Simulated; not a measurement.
Planning a run of the program on TeWO (2H monolayer (Janus)). The input:

```yaml
crystal:
  lattice:
    - [3.1874273731, 0.0, 0.0]
    - [-1.5937136866, 2.7603930778, 0.0]
    - [0.0, 0.0, 29.3]
  atoms:
    - { symbol: W, position: [0.3333333333, 0.6666666667, 0.5153992336] }
    - { symbol: O, position: [0.6666666667, 0.3333333333, 0.5520064464] }
    - { symbol: Te, position: [0.6666666667, 0.3333333333, 0.4479935536] }
  periodic: [true, true, false]
kpoints:
  mp_grid: { grid: [18, 18, 1] }
hamiltonian:
  xc: pbe
  pseudopotentials: { kind: paw, paw: { folder: soft_1 } }
scf:
  occupations: { method: fixed }
  n_extra_bands: 24
output:
  optics: { e_range: [0, 12], de: 0.05, sigma: 0.1 }
```

```sh
dft run input.yaml --threads 8 --pin off --max-ram 17510MiB --backend cpu --events-out ev --progress --plain --runs-dir out
```

**Question.** Estimate wall time and host memory on 8 threads of Arm Neoverse V1, shared host.

It took 23 s; on shared hardware allow 12 s to 47 s. Peak host memory was 1.3 GiB.

[Paths, hosts, dates, memory and timing lines, banners, echoed tables and standing remarks are left out of the program output.]

[Logs are printed without paths, hosts, clocks, repeated set-up lines and the standing remarks that a program may print on its own settings, such as how far it seeks lower states.]

[Runs of the session that timed out or met a known fault of the program may be left out.]

[Cells called generated may have been cut or substituted from an entry of the Crystallography Open Database or the Materials Project.]

[Hosts, paths, dates, database ids (printed as entryN), source tags and the programs' standing remarks are cut or masked in the printed files.]
